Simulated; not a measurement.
**Quasiparticle gap of Ge3H (hydrogen-terminated (111) film, 6 layers)**

Wanted: the fundamental gap of Ge3H (hydrogen-terminated (111) film, 6 layers) with a many-body correction, and what it costs.

Program: an electronic-structure code. Level of theory: PBEsol, then G0W0 on it, plane waves, PAW. Results are calculated unless marked as measured.

### 1. The starting structure

The cell holds 8 atoms: 6 Ge and 2 H. Cell: a = 4.001 Å, b = 4.001 Å, c = 48.100 Å, α = 90.0°, β = 90.0°, γ = 120.0°. It derives from Ge. Vacuum lies along c.

Structure file:

```cif
data_structure
_symmetry_space_group_name_H-M 'P 1'
_symmetry_Int_Tables_number 1
_cell_length_a 4.0008
_cell_length_b 4.0008
_cell_length_c 48.1000
_cell_angle_alpha 90.000
_cell_angle_beta 90.000
_cell_angle_gamma 120.000
_cell_volume 666.76
loop_
_atom_site_label
_atom_site_type_symbol
_atom_site_fract_x
_atom_site_fract_y
_atom_site_fract_z
_atom_site_occupancy
Ge1 Ge 0.33333 0.66667 0.42360 1
Ge2 Ge 0.00000 0.00000 0.44058 1
Ge3 Ge 0.00000 0.00000 0.49151 1
Ge4 Ge 0.66667 0.33333 0.50849 1
Ge5 Ge 0.66667 0.33333 0.55942 1
Ge6 Ge 0.33333 0.66667 0.57640 1
H7 H 0.33333 0.66667 0.39137 1
H8 H 0.33333 0.66667 0.60863 1
```

The start is a generated structure, not a measured one. The Coulomb interaction is cut off across the vacuum.

### 2. Relaxation

Gaps follow bond lengths, so the structure is brought to rest first.

This step: DFT, PBEsol, plane waves, PAW; PAW set soft_1.

Contents of input.yaml:

```yaml
crystal:
  lattice:
    - [4.000810168, 0.0, 0.0]
    - [-2.000405084, 3.4648032412, 0.0]
    - [0.0, 0.0, 48.1]
  atoms:
    - { symbol: Ge, position: [0.333333333, 0.666666667, 0.4235971143] }
    - { symbol: Ge, position: [0.0, 0.0, 0.4405755333] }
    - { symbol: Ge, position: [0.0, 0.0, 0.4915107901] }
    - { symbol: Ge, position: [0.666666667, 0.333333333, 0.5084892099] }
    - { symbol: Ge, position: [0.666666667, 0.333333333, 0.5594244667] }
    - { symbol: Ge, position: [0.333333333, 0.666666667, 0.5764028857] }
    - { symbol: H, position: [0.333333333, 0.666666667, 0.3913725824] }
    - { symbol: H, position: [0.333333333, 0.666666667, 0.6086274176] }
  periodic: [true, true, false]
kpoints:
  mp_grid: { grid: [6, 6, 1] }
hamiltonian:
  xc: pbesol
  pseudopotentials: { kind: paw, paw: { folder: soft_1 }, xc_functional: pbe }
scf:
  occupations: { method: fermi_dirac, width: 0.02 }
relax:
  f_tol: 0.02
  max_steps: 100
```

Run with:

```sh
dft run input.yaml --threads 3 --pin off --max-ram 92160MiB --backend cuda --events-out ev --progress --plain --runs-dir out --devices 1 --max-vram 13GiB
```

Numbers of over 12 decimals in the logs are rounded to 6 here.

Log:

```text
GPUs: using 1 of 1 available (devices: 1).
Engine: dft, x86_64-unknown-linux-gnu
Pseudopotentials: kind: paw
Pseudopotential: Ge, paw, valence charge 14, recommended cutoff 420 eV (normal), soft_1/Ge.paw
Pseudopotential: H, paw, valence charge 1, recommended cutoff 420 eV (normal), soft_1/H.paw
Functional definition: PBEsol
  exchange = pbesol_x
  correlation = pbesol_c
device memory: the entry about to start is reckoned to put 5.0 GiB on a device that reports 45.0 GiB free (of which the cap on the GPU budget leaves the run 13.0 GiB)
GPU FFT provider: cuFFT
GPU libraries: cuBLAS 13.8.2, cuFFT 12.4.0, cuSOLVER 12.3.4
Crystal: 8 atoms, lattice volume = 666.763 Å³
Basis set: ecut = 420 eV, 13133 PW (Γ), exchange–correlation on 54×54×648 points (8 copies of the dense FFT grid, shifted against one another)
Bands: 52, of which v1, the nominal top of the filled ones, is band 43 counted from 1 (42 counted from 0)
Symmetry: 12 space group operations
Space group: P-3m1 (ITA 164), of the structure as read, at distance tolerance 8.7e-5 Å
k-points: 7 of 36
Non-local potential: Ge, projectors of the file, l = 0: 2, l = 1: 2, l = 2: 3, l = 3: 1
Non-local potential: H, projectors of the file, l = 0: 2, l = 1: 1
PAW form: soft (Blöchl's): semilocal exchange-correlation on the pseudo side does not see the compensation charge
PAW frozen core: Ge, regenerated for the run's functional, and the local potential with it (the file was generated under x = pbe(κ = 0.804, μ = 0.219515), c = pbe(β = 0.066725))
PAW one-centre angular grid: Ge, 590 points (default); XC on 64 Gauss nodes
PAW one-centre angular grid: H, 110 points (default); XC on 64 Gauss nodes
Initial density: superposition of atomic densities (neutral atoms: chi_scale 0, normalization atom)
Initial wavefunctions: pseudopotential atomic-orbital guess
GPU buffer pool allocated for 236196 grid points (all kernels)
GPU transforms: local potential and band sums: pruned to the plane-wave sphere, on 27×27×324
Functional: x = pbesol(κ = 0.804, μ = 0.123457), c = pbesol(β = 0.046)
iter 1 solved again at ethr=3.03e-3 eV; its pass at ethr=3.10e-3 eV (dr2=2.60e0 eV) is discarded
SCF iter   1: F=—  HF=-25552.315530 eV  |F-HF|=—  |Δ(HF+E_count)|=         —  Δρ=2.16e-2  dr2=2.60e0  ethr=3.03e-3  ⟨swp⟩=1.0  Hψ=2129  notcnv=0
preconditioner: auto → Resta (q_TF=auto, 1.939 Å⁻¹)  ε∞=1.4  [insulator: Δε(μ)=0.584 eV  Ē_g=22.055 eV  σ=0.020 eV  W_gap=1.00  n_scr=94 (ndim 8)  ℏωp=13.3 eV  f_vac=0.742  D(μ)=0.00/eV (n_scr^D=0)  ε∞_Penn≈1.4  vacuum switching on, ρ_ref=3.5e-2 e/Å³]
SCF iter   2: F=—  HF=-25551.776631 eV  |F-HF|=—  |Δ(HF+E_count)|=   5.39e-1  Δρ=9.72e-3  dr2=5.14e-1  ethr=3.02e-3  ⟨swp⟩=3.4  Hψ=538  notcnv=0
SCF iter   3: F=—  HF=-25551.722976 eV  |F-HF|=—  |Δ(HF+E_count)|=   5.37e-2  Δρ=2.49e-3  dr2=3.60e-1  ethr=5.98e-4  ⟨swp⟩=3.9  Hψ=665  notcnv=0  defer=27
SCF iter   4: F=—  HF=-25551.667015 eV  |F-HF|=—  |Δ(HF+E_count)|=   5.60e-2  Δρ=1.05e-3  dr2=6.31e-3  ethr=4.18e-4  ⟨swp⟩=4.1  Hψ=563  notcnv=0  defer=27
SCF iter   5: F=—  HF=-25551.667130 eV  |F-HF|=—  |Δ(HF+E_count)|=   1.15e-4  Δρ=3.11e-4  dr2=2.76e-4  ethr=7.34e-6  ⟨swp⟩=2.4  Hψ=549  notcnv=0  defer=27
SCF iter   6: F=—  HF=-25551.667200 eV  |F-HF|=—  |Δ(HF+E_count)|=   6.98e-5  Δρ=5.22e-5  dr2=1.52e-5  ethr=3.21e-7  ⟨swp⟩=3.0  Hψ=661  notcnv=0  defer=27
SCF iter   7: F=-25551.667201 eV  HF=-25551.667201 eV  |F-HF|=6.79e-8  |Δ(HF+E_count)|=   1.21e-6  Δρ=1.14e-5  dr2=8.41e-7  ethr=1.16e-8  ⟨swp⟩=6.0  Hψ=1436  notcnv=0
SCF 1 converged in 7 iterations: F = -25551.667201 eV  dr2 = 8.41e-7
  greatest PAW one-centre occupation: 0.998 electrons in one spin orbital (limit 2), on the Ge atom at site 5 (counted from 0), in its partial waves of l = 2
relax step   1: F+E_penalty+E_count = -25551.66720114 eV  Δ(F+E_penalty+E_count) = +0.000e0 eV  max|allowed force component| = 2.688e-1 eV/Å  Δτ_max = 0.0000 Å  (7 SCF iters, dr2 threshold 1.00e-5 eV, accepted)
[...]
relax step   2: F+E_penalty+E_count = -25551.67398983 eV  Δ(F+E_penalty+E_count) = -6.789e-3 eV  max|allowed force component| = 1.008e-1 eV/Å  Δτ_max = 0.0618 Å  (6 SCF iters, dr2 threshold 4.52e-6 eV, accepted)
[...]
relax step   3: F+E_penalty+E_count = -25551.67625711 eV  Δ(F+E_penalty+E_count) = -2.267e-3 eV  max|allowed force component| = 7.298e-3 eV/Å  Δτ_max = 0.0209 Å  (6 SCF iters, dr2 threshold 6.35e-7 eV, accepted)
[...]
relax step   4: F+E_penalty+E_count = -25551.67625712 eV  Δ(F+E_penalty+E_count) = -5.359e-9 eV  max|allowed force component| = 7.281e-3 eV/Å  Δτ_max = 0.0000 Å  (2 SCF iters, accepted)
SCF converged after 2 iterations
Free energy (F): -25551.676257 eV
Harris-Foulkes:  -25551.676257 eV  (|F-HF|=2.38e-9)
Internal energy: -25551.676257 eV  (E = F + TS)
E sigma→0 (E₀):  -25551.676257 eV
Entropy (-TS):   -0.000000 eV (-0.000 meV/atom)
Fermi energy:    -4.154208 eV
--- Per-component energies (eV) ---
  E_band       = -1984.561629
  E_kinetic    = 582.812895
  E_local      = -438893.962775  (includes V_loc(G=0)·N_el)
  E_nonlocal   = 1320.706680
  E_hartree    = 218587.896398
  E_xc         = -442.535201
  E_vxc        = -411.817133  (∫ρ·V_xc dr)
  E_paw        = -11839.150611  (= ΣΔE_a)
  E_vpaw       = -1758.051986  (= ΣTr[D̂ρ^β])
  E_aug_tail   = -0.001689  (compensation charges beyond the density's cutoff)
  E_ewald      = 205127.050418
  E_core_change = 5.507627  (= ΣΔE_core)
  E_smearing   = -0.000000  (= −TS)
  E_closure    = -0.000000  (closes the sum)
  Σ components = -25551.676257   (vs F -25551.676257, Δ=0.00e0)
--- Forces (eV/Å), atoms counted from 1 ---
  atom   1  Ge     0.00000000     0.00000000     0.00181605
  atom   2  Ge     0.00000000    -0.00000000     0.00728070
  atom   3  Ge     0.00000000     0.00000000    -0.00585846
  atom   4  Ge     0.00000000    -0.00000000     0.00585846
  atom   5  Ge     0.00000000     0.00000000    -0.00728070
  atom   6  Ge    -0.00000000    -0.00000000    -0.00181605
  atom   7  H     -0.00000000    -0.00000000    -0.00402569
  atom   8  H     -0.00000000     0.00000000     0.00402569
  max |Σ_I F_I| component: 4.63e-18 eV/Å
--- Relaxed structure (4 steps of the walk, 4 accepted, 0 SCFs on fresh bases) ---
  F+E_penalty+E_count = -25551.67625712 eV   max|allowed force component| = 7.281e-3 eV/Å
  cell:  # Å, volume = 666.7632 Å³
    - [4.000810, 0.0, 0.0]
    - [-2.000405, 3.464803, 0.0]
    - [0.0, 0.0, 48.1]
  atoms:
    - { symbol: Ge, position: [0.333333, 0.666667, 0.424464] }
    - { symbol: Ge, position: [4.62592927788795e-18, 1.3877787807814457e-17, 0.440714] }
    - { symbol: Ge, position: [4.62592927788795e-18, 1.3877787807814457e-17, 0.491501] }
    - { symbol: Ge, position: [0.666667, 0.333333, 0.508499] }
    - { symbol: Ge, position: [0.666667, 0.333333, 0.559286] }
    - { symbol: Ge, position: [0.333333, 0.666667, 0.575536] }
    - { symbol: H, position: [0.333333, 0.666667, 0.392185] }
    - { symbol: H, position: [0.333333, 0.666667, 0.607815] }
```

Wall time 13 s (1 × NVIDIA H100 80GB HBM3 (shared by 6 runs) with 3 threads of AMD EPYC 7R13 (Zen 3), shared host); peak memory 1 GiB.

Step by step:

```csv
step,energy less that of the first step (eV),largest force component (eV/Å)
1,0.0000,0.2688
2,-0.0068,0.1008
3,-0.0091,0.0073
4,-0.0091,0.0073
```

Forces are held to the 12 operations that the run works with; a distortion that breaks them can't arise in this run.

The atoms that moved most (Å):

```csv
atom,dx,dy,dz,length
Ge1,0.000,0.000,0.042,0.042
Ge6,0.000,0.000,-0.042,0.042
H7,0.000,0.000,0.039,0.039
H8,0.000,0.000,-0.039,0.039
Ge5,0.000,0.000,-0.007,0.007
Ge2,0.000,0.000,0.007,0.007
```

### 3. The PBEsol band structure

Levels along a band path, at the cheap level, show where the edges lie and whether the meshes to come will hold them.

The cell differs from the one that the last finished run ended in (c 48.100 → 43.900 Å).

Contents of input.yaml:

```yaml
crystal:
  lattice:
    - [4.000810168, 0.0, 0.0]
    - [-2.000405084, 3.4648032412, 0.0]
    - [0.0, 0.0, 43.9]
  atoms:
    - { symbol: Ge, position: [0.3333333333, 0.6666666667, 0.4172375735] }
    - { symbol: Ge, position: [0.0, 0.0, 0.4350418714] }
    - { symbol: Ge, position: [0.0, 0.0, 0.4906877704] }
    - { symbol: Ge, position: [0.6666666667, 0.3333333333, 0.5093122296] }
    - { symbol: Ge, position: [0.6666666667, 0.3333333333, 0.5649581286] }
    - { symbol: Ge, position: [0.3333333333, 0.6666666667, 0.5827624265] }
    - { symbol: H, position: [0.3333333333, 0.6666666667, 0.3818705692] }
    - { symbol: H, position: [0.3333333333, 0.6666666667, 0.6181294308] }
  periodic: [true, true, false]
kpoints:
  mp_grid: { grid: [6, 6, 1] }
  band_path:
    path:
      - [0, 0, 0]
      - [0.5, 0, 0]
      - [0.3333333333333, 0.3333333333333, 0]
      - [0, 0, 0]
    npoints: 10
hamiltonian:
  xc: pbesol
  pseudopotentials: { kind: paw, paw: { folder: soft_1 }, xc_functional: pbe }
scf:
  occupations: { method: fermi_dirac, width: 0.02 }
  n_extra_bands: 6
output:
  eigenvalues: true
  forces: true
  stress: true
  write_density: true
  write_potential: true
  elf: true
  volumetric_format: npy
```

Log:

```text
[...]
GPUs: using 1 of 1 available (devices: 1).
[...]
GPU FFT provider: cuFFT
GPU libraries: cuBLAS 13.8.2, cuFFT 12.4.0, cuSOLVER 12.3.4
Crystal: 8 atoms, lattice volume = 608.543 Å³
Basis set: ecut = 420 eV, 11979 PW (Γ), exchange–correlation on 54×54×600 points (8 copies of the dense FFT grid, shifted against one another)
Bands: 49, of which v1, the nominal top of the filled ones, is band 43 counted from 1 (42 counted from 0)
Symmetry: 12 space group operations
[...]
k-points: 7 of 36
[...]
GPU buffer pool allocated for 218700 grid points (all kernels)
[...]
SCF iter   8: F=-25551.676238 eV  HF=-25551.676238 eV  |F-HF|=3.89e-8  |Δ(HF+E_count)|=   4.39e-7  Δρ=3.76e-6  dr2=8.61e-8  ethr=1.16e-10  ⟨swp⟩=23.3  Hψ=3904  notcnv=0
SCF 1 converged in 8 iterations: F = -25551.676238 eV  dr2 = 8.61e-8
[...]
NSCF: frozen V_eff on 31 k-points
WARN: The output density's exchange-correlation potential varies sharply where the density is thin. Do not read a vacuum level from v_tot or v_xc, or from such a field of the output density. On a cell that repeats whose density bears no net charge and no dipole along the vacuum's axis use v_es (v_loc + v_h of the components); under efield.dipole_correction with no amplitude use v_es + v_field, which holds any externa [...]
SCF converged after 8 iterations
Free energy (F): -25551.676238 eV
[...]
Internal energy: -25551.676238 eV  (E = F + TS)
E sigma→0 (E₀):  -25551.676238 eV
Entropy (-TS):   -0.000000 eV (-0.000 meV/atom)
Fermi energy:    -4.154057 eV
[...]
--- Forces (eV/Å), atoms counted from 1 ---
  atom   1  Ge    -0.00000000     0.00000000     0.00170509
  atom   2  Ge     0.00000000    -0.00000000     0.00725270
  atom   3  Ge     0.00000000     0.00000000    -0.00582513
  atom   4  Ge     0.00000000    -0.00000000     0.00582513
  atom   5  Ge    -0.00000000     0.00000000    -0.00725270
  atom   6  Ge    -0.00000000    -0.00000000    -0.00170509
  atom   7  H      0.00000000    -0.00000000    -0.00397850
  atom   8  H      0.00000000     0.00000000     0.00397850
  max |Σ_I F_I| component: 1.85e-17 eV/Å
--- 2D stress c σ (N/m, compression-positive) ---
        0.367624       0.000000       0.000000
        0.000000       0.367624       0.000000
        0.000000       0.000000       0.000000
  P = ½ c Tr σ = 0.3676 N/m
--- Band table (eV; the first three rows and the last of 7) ---
  k-point 0: bands = [... 39 lower, -4.9652, -4.9652, -4.4001, -4.4001, -3.9219, -3.5613, -3.5205, -1.4739, ... 2 higher]
  k-point 1: bands = [... 39 lower, -5.9979, -5.5896, -5.4892, -4.8576, -2.6155, -2.5112, -2.3987, -1.5101 (-1.5101°), ... 2 higher]
  k-point 2: bands = [... 39 lower, -6.7629, -6.2274, -6.0905, -5.5646, -3.2090, -3.0231, -2.7036, -1.8395, ... 2 higher]
  k-point 6: bands = [... 39 lower, -8.1006, -7.5097, -6.7625, -6.7625, -1.9700, -1.9700, -1.7983, 0.0300, ... 2 higher]
  ° read free of the cell's end (the report's vacuum.weakly_bound_levels)
```

The job ended after 14 s (1 × NVIDIA H100 80GB HBM3 (shared by 6 runs) with 3 threads; peak memory 1.1 GiB; 17 s of CPU time).

Numbers from this step:

- filled bands: 43
- gap: 0.4783 eV
- valence top at: Γ
- conduction bottom at: Γ
- least direct gap: 0.4783 eV
- cell height: 43.90 Å
- thickness between outer atoms: 10.37 Å
- ionisation potential (top face): 4.400 eV
- electron affinity (top face): 3.922 eV

The gap is direct, at Γ.

Electronic bands along the path, in eV, zero at the top of the highest nominally filled band:

```csv
point,band 40,band 41,band 42,band 43,band 44,band 45,band 46,band 47
Γ,-0.57,-0.57,0.00,0.00,0.48,0.84,0.88,2.93
halfway,-2.02,-1.49,-1.41,-0.84,1.50,1.57,1.90,3.05
M,-2.65,-2.12,-1.99,-1.45,1.05,1.22,1.57,1.78
halfway,-3.18,-3.02,-2.39,-1.94,1.97,2.33,2.84,3.00
K,-3.70,-3.11,-2.36,-2.36,2.43,2.43,2.60,4.43
halfway,-2.51,-2.11,-2.05,-1.22,2.48,2.63,2.90,3.28
Γ,-0.57,-0.57,0.00,0.00,0.48,0.84,0.88,2.93
```

Electrostatic potential energy in the ca plane at fractional y = 0.667, with atoms of Ge and H within 0.2 Å of it. With pseudopotentials it is smooth inside the atoms' cores, unlike the true potential.

Ten even steps from '0' (-25 eV) to '9' (0 eV), each cell a mean:
```
99999999999999999999999988778898877778898877
99999999999999999999999988777898766677898777
99999999999999999999999988778898877778898877
99999999999999999999999877788999888888999887
99999999999999999999997533578999998899999875
99999999999999999998775000168999999999999851
99999999999999999995022000038999999999999730
99999999999999999994022010038999999999999720
99999999999999999998664000058999999999999850
99999999999999999999987422578999999999999875
99999999999999999999999877788999888888999887
```
Columns run along c (16.0 Å, from fractional 0.22 to 0.58 of the cell; values clipped at the 3rd and 97th percentile), rows up along a (4.0 Å). Atoms in or near the plane, at fractional coordinates: Ge at (0.42, 0.33), H at (0.38, 0.33).

ELF in the ca plane at fractional y = 0.667, with atoms of Ge and H within 0.2 Å of it. It is the smooth field of the valence electrons, not physical close to the nuclei.

Values in units of 1e-1, 6 rows by 16 columns, each cell a mean:
```
 5.0  3.4  3.9  7.2  5.4  3.0  4.5  4.0  0.6  0.2  0.0  0.0  0.0  0.0  0.0  0.0
 5.5  3.4  3.5  6.8  5.0  2.7  4.9  4.5  1.1  0.8  0.1  0.0  0.0  0.0  0.0  0.0
 5.5  2.9  1.2  3.2  2.0  1.3  5.4  4.5  6.2  8.5  4.2  0.2  0.0  0.0  0.0  0.0
 3.4  2.6  0.2  0.5  0.3  1.0  3.9  2.7  8.5 10.0  8.0  0.9  0.0  0.0  0.0  0.0
 3.5  2.7  0.3  0.8  0.5  1.0  4.3  2.7  8.3  9.9  7.4  0.7  0.0  0.0  0.0  0.0
 6.1  3.0  1.8  4.5  3.0  1.6  5.6  5.0  4.5  6.4  2.4  0.1  0.0  0.0  0.0  0.0
```
Columns run along c (16.0 Å, from fractional 0.42 to 0.78 of the cell), rows up along a (4.0 Å). Atoms in or near the plane, at fractional coordinates: Ge at (0.58, 0.33), H at (0.62, 0.33).

(Continued in part 2 of 2.)

[Paths, hosts, dates, memory and timing lines, banners, echoed tables and standing remarks are left out of the program output.]

[Logs are printed without paths, hosts, clocks, repeated set-up lines and the standing remarks that a program may print on its own settings, such as how far it seeks lower states.]

[Runs of the session that timed out or met a known fault of the program may be left out.]

[Cells called generated may have been cut or substituted from an entry of the Crystallography Open Database or the Materials Project.]

[Hosts, paths, dates, database ids (printed as entryN), source tags and the programs' standing remarks are cut or masked in the printed files.]
